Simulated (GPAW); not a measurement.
# puckered GeS monolayer: dipole along the normal against field, fitted and tested on a withheld row

System: puckered GeS monolayer, 2 Ge and 2 S in the cell. Cell as run: a = 4.426, b = 3.666, c = 16.560 Å, angles 90.0, 90.0, 90.0°, 4 atoms. From the study “puckered GeS monolayer in an electric field”.

Method: GPAW, PAW setups; layer in a repeated cell with vacuum, relaxation of atoms and in-plane cell; induced dipole against applied field (GPAW 26.7.0). Settings shared by all rows: cutoff 400 eV. The levels nearest the Fermi level on the mesh lie 1.76 eV apart, so the slab is gapped there: the smearing puts the Fermi level inside the gap, and from either face the ionisation energy is the work function plus 0.89 eV. Both are Kohn-Sham levels on the mesh, and semilocal gaps are too small, so the affinity tends to come out too large and the ionisation energy too small. The layer's cell and atoms come from the relaxation; spin-orbit coupling and temperature are left out.

Computed values, one withheld:

```csv
field (V/Å),dipole along the normal (e·Å)
-0.2,-0.0871
-0.1,-0.0435
-0.05,-0.0218
0,0.0010
0.05,0.0218
0.1,0.0435
0.2,?
0.3,0.1306
```

What dipole along the normal should the row at field = 0.2 V/Å hold? Fit a suitable law to the other rows.

**Law.** In a weak field the induced dipole is proportional to the field, so the points should lie on a straight line whose intercept is the permanent dipole. In symbols, p = c0 + c1 F, with dipole along the normal in e·Å.

**Fit.** Least squares on 7 rows: the means are 0.0142857 for F and 0.00635714 for the value; the sums about the means are Sxx = 0.153571 and Sxy = 0.0668443. So c1 = Sxy/Sxx = 0.435265 and c0 = 0.00635714 − c1 × 0.0142857 = 1.3907e-4.

```csv
field (V/Å),computed,fit,computed − fit
-0.2,-0.0871,-0.08691,-0.00019
-0.1,-0.0435,-0.04339,-0.00011
-0.05,-0.0218,-0.02162,-0.00018
0,0.0010,0.00014,0.00086
0.05,0.0218,0.02190,-0.00010
0.1,0.0435,0.04367,-0.00017
0.3,0.1306,0.13072,-0.00012
```

The slope, 0.435 e Å²/V, is the response of the cell; times 14.40 eV Å it is a polarisability volume α of 6.27 Å³. Over the cell's area of 16.22 Å², 4πα/A = 4.85 Å, which in a slab model is d (1 − 1/ε).

**Prediction.** At field = 0.2 V/Å the law predicts 0.08719 e·Å. The computed value is 0.0871 e·Å, 0.00009 below the prediction (0.1 % of it). The row lies between fitted rows, so this is an interpolation. The miss is smaller than the rms residual of the fit, 0.00035.

Measured cost of this study's runs, whether or not they are used above (GPAW, whole script, PBE, GeS, 4 atoms, k-mesh 6×8, cutoff 400 eV): 8 runs, 29 to 37 s each, on 1 thread of Arm Neoverse V2, shared host.

[Logs are printed without paths, hosts, clocks, repeated set-up lines and the standing remarks that a program may print on its own settings, such as how far it seeks lower states.]

[Hosts, paths, dates, database ids (printed as entryN), source tags and the programs' standing remarks are cut or masked in the printed files.]
